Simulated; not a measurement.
# What other settings do to the phonons of Pt(111) slab, 5 layers

Wanted: the effect of changed and faulty phonon settings on Pt(111) slab, 5 layers.

Calculated with an electronic-structure code; DFT PBE, scalar-relativistic, plane waves, PAW; PAW set soft_1.

This is a report of a sequence of runs, with most program output left out.

## Step 1: The starting structure

The cell holds 5 atoms: 5 Pt. Cell: a = 2.738 Å, b = 2.738 Å, c = 41.906 Å, α = 90.0°, β = 90.0°, γ = 120.0°. Vacuum lies along c.

## Step 2: Zone-centre response

The cell comes from relaxations at this level that are not shown. The zone centre comes first: it holds the modes that light can see, as far as symmetry allows. No field response is asked, since the mesh shows no gap.

input.yaml reads:

```yaml
crystal:
  lattice:
    - [2.7382988311, 0.0, 0.0]
    - [-1.3691494156, 2.3714363509, 0.0]
    - [0.0, 0.0, 41.9057426956]
  atoms:
    - { symbol: Pt, position: [0.0, 0.0, 0.1501112674] }
    - { symbol: Pt, position: [0.3333333333, 0.6666666667, 0.2069318321] }
    - { symbol: Pt, position: [0.6666666667, 0.3333333333, 0.2631244381] }
    - { symbol: Pt, position: [0.0, 0.0, 0.3193170441] }
    - { symbol: Pt, position: [0.3333333333, 0.6666666667, 0.3761376088] }
  periodic: [true, true, false]
kpoints:
  mp_grid: { grid: [18, 18, 1] }
hamiltonian:
  xc: pbe
  pseudopotentials: { kind: paw, paw: { folder: soft_1 } }
scf:
  occupations: { method: methfessel_paxton, width: 0.2 }
output:
  eigenvalues: true
phonons:
  method: dfpt
```

Run with:

```bash
$ dft run input.yaml --threads 4 --pin off --max-ram 16384MiB --backend cpu --events-out ev --progress --plain --runs-dir out
```

Wall time 12 min (4 threads of Arm Neoverse V1, shared host); peak memory 3.2 GiB.

This step gave:

* gap on the k-mesh: 0 eV
* sum-rule residual before enforcement: 1.65e-4 eV/Å²
* point group: -3m
* area per atom: 1.299 Å²
* highest optical mode at the zone centre (no LO-TO term): 170.7 cm⁻¹
* lowest optical zone-centre mode: -5.98 cm⁻¹

Patterns of degenerate modes are one choice out of their space. Modes at Γ (negative means imaginary):

| mode | frequency (cm⁻¹) | symmetry |
| --- | --- | --- |
| 1 | -6.0 | Eg |
| 2 | -6.0 | Eg |
| 3 | 0.0 | acoustic |
| 4 | 0.0 | acoustic |
| 5 | 0.0 | acoustic |
| 6 | 22.2 | Eu |
| 7 | 22.2 | Eu |
| 8 | 47.1 | Eg |
| 9 | 47.1 | Eg |
| 10 | 53.7 | A1g |
| 11 | 66.3 | Eu |
| 12 | 66.3 | Eu |
| 13 | 102.9 | A2u |
| 14 | 140.5 | A1g |
| 15 | 170.7 | A2u |

Displacements in mode 7 (22.2 cm⁻¹), the largest set to 1:
```
Pt1 -0.90 -0.15  0.00
Pt2  0.40  0.06  0.00
Pt3  1.00  0.16  0.00
Pt4  0.40  0.06  0.00
Pt5 -0.90 -0.15  0.00
```

Displacements in mode 12 (66.3 cm⁻¹), the largest set to 1:
```
Pt1  0.23  0.01  0.00
Pt2 -0.73 -0.03  0.00
Pt3  1.00  0.04  0.00
Pt4 -0.73 -0.03  0.00
Pt5  0.23  0.01  0.00
```

Before it was imposed, the acoustic sum rule was missed by 1.6e-4 eV/Å². Small misses are needed for a sound result but don't prove that mesh and cutoff are converged. The lowest optical mode is slightly imaginary, 6.0i cm⁻¹, too near zero to call.

## Step 3: The dispersion

Stability and thermal properties need the whole zone. Linear response on a 2×2×1 q mesh gives force constants as far as a supercell of that size would.

Changes to input.yaml since step 2:

```diff
@@ -23 +23,10 @@
   method: dfpt
+  qmesh: [2, 2, 1]
+  temperatures: { t_max: 1000, t_step: 50 }
+  qpath:
+    path:
+      - [0.0, 0.0, 0.0]
+      - [0.5, 0.0, 0.0]
+      - [0.33333333, 0.33333333, 0.0]
+      - [0.0, 0.0, 0.0]
+    npoints: 10
```

Wall time 21 min (4 threads); peak memory 3.1 GiB.

This step gave:

- sum-rule residual before enforcement: 2.10e-4 eV/Å²
- lowest frequency on the path: -12.02 cm⁻¹
- highest frequency on the path or at a solved wavevector: 198.5 cm⁻¹
- lowest mode on the q mesh (acoustic modes at Γ apart): -5.98 cm⁻¹

Frequencies (cm⁻¹) solved at each irreducible wavevector; negative means imaginary. Frequencies by wavevector, by row:

| q in reciprocal lattice units | star | mode 1 | mode 2 | mode 3 | mode 4 | mode 13 | mode 14 | mode 15 |
| --- | --- | --- | --- | --- | --- | --- | --- | --- |
| 0 0 0 | 1 | -6 | -6 | 0 | 0 | 102.9 | 140.5 | 170.7 |
| 0 -0.5 0 | 3 | 71.3 | 72.3 | 86.2 | 101.4 | 190.1 | 190.7 | 198.5 |

Symmetry leaves 2 wavevectors to solve. The lowest mode among them, the acoustic zeros apart, lies at Γ and is slightly imaginary, 6.0i cm⁻¹, too near zero to call. Between them the interpolated path dips to 12i cm⁻¹.

## Step 4: Test: a key typed from memory

The change under test: a key typed from memory. Against the base run the input also has no q mesh and a cap on SCF iterations.

This step: DFT PBE, scalar-relativistic, plane waves, PAW.

Changes to input.yaml since step 3:

```diff
@@ -19,2 +19,3 @@
   occupations: { method: methfessel_paxton, width: 0.2 }
+  max_iter: 70
 output:
@@ -23,10 +24,2 @@
   method: dfpt
-  qmesh: [2, 2, 1]
-  temperatures: { t_max: 1000, t_step: 50 }
-  qpath:
-    path:
-      - [0.0, 0.0, 0.0]
-      - [0.5, 0.0, 0.0]
-      - [0.33333333, 0.33333333, 0.0]
-      - [0.0, 0.0, 0.0]
-    npoints: 10
+  eigenvector: [2, 2, 2]
```

It took 0.03 s on 4 threads; peak memory 0.023 GiB.

The input was rejected at the start.

The program's message: “Error: YAML parse error: error: line 25 column 3: unknown field `eigenvector`, expected one of method, supercell, amplitude, qpath, qmesh, interpolated_qmesh, qpoints, eigenvectors, temperatures, dr2_ …”

A key was misspelt on purpose.

## Step 5: Test: a typed displacement of 0.01 Å

The change under test: a typed displacement of 0.01 Å. A short step drowns in force noise and a long one picks up anharmonic terms. Against the base run the input also has finite displacements, to which this key belongs, in place of linear response, in the unit cell.

This step: DFT PBE, scalar-relativistic, plane waves, PAW; PAW set soft_1.

Changes to input.yaml since step 4:

```diff
@@ -19,3 +19,2 @@
   occupations: { method: methfessel_paxton, width: 0.2 }
-  max_iter: 70
 output:
@@ -23,3 +22,4 @@
 phonons:
-  method: dfpt
-  eigenvector: [2, 2, 2]
+  method: fd
+  supercell: [1, 1, 1]
+  amplitude: 0.01
```

Run time: 3.4 min. Hardware: 4 threads; peak memory 1.3 GiB.

This step gave:

```
sum-rule residual before enforcement : 6.54e-4 eV/Å²
lowest optical zone-centre mode      : -5.96 cm⁻¹
```

Patterns of degenerate modes are one choice out of their space. Modes at Γ (negative means imaginary):

(Unchanged from step 2.)

With finite displacements and a typed displacement of 0.01 Å in place of linear response, the modes at Γ move by less than 0.1 cm⁻¹.

## Step 6: Summary of results

| Quantity | Value |
| --- | --- |
| highest optical mode at the zone centre (no LO-TO term), base | 171 cm⁻¹ |
| lowest optical zone-centre mode, base | -6.0 cm⁻¹ |
| highest optical mode at the zone centre (no LO-TO term), a typed displacement of 0.01 Å | 171 cm⁻¹ |
| lowest optical zone-centre mode, a typed displacement of 0.01 Å | -6.0 cm⁻¹ |

What this shows: With a key typed from memory the run was refused at the start: a misspelt key. With finite displacements and a typed displacement of 0.01 Å in place of linear response, the modes at Γ move by less than 0.1 cm⁻¹. The q mesh stands for a supercell only 5.5 Å across, so branches between the solved wavevectors are rough. With no gap, or one that is small against the smearing, the frequencies hang on the k mesh and the smearing, most of all near Kohn anomalies. In a sheet or slab the interpolated bending branch near Γ is rough, since the rotational sum rule isn't imposed. An optical mode within 15 cm⁻¹ of zero is at the mercy of small errors in the force constants, and even its sign is uncertain. Spin-orbit coupling is left out, which can matter for the heavy elements here. The starting cell was built on a prototype and not taken from a measurement. These are harmonic frequencies at zero temperature: anharmonic shifts, linewidths and thermal expansion are left out.

[Logs are printed without paths, hosts, clocks, repeated set-up lines and the standing remarks that a program may print on its own settings, such as how far it seeks lower states.]

[Hosts, paths, dates, database ids (printed as entryN), source tags and the programs' standing remarks are cut or masked in the printed files.]
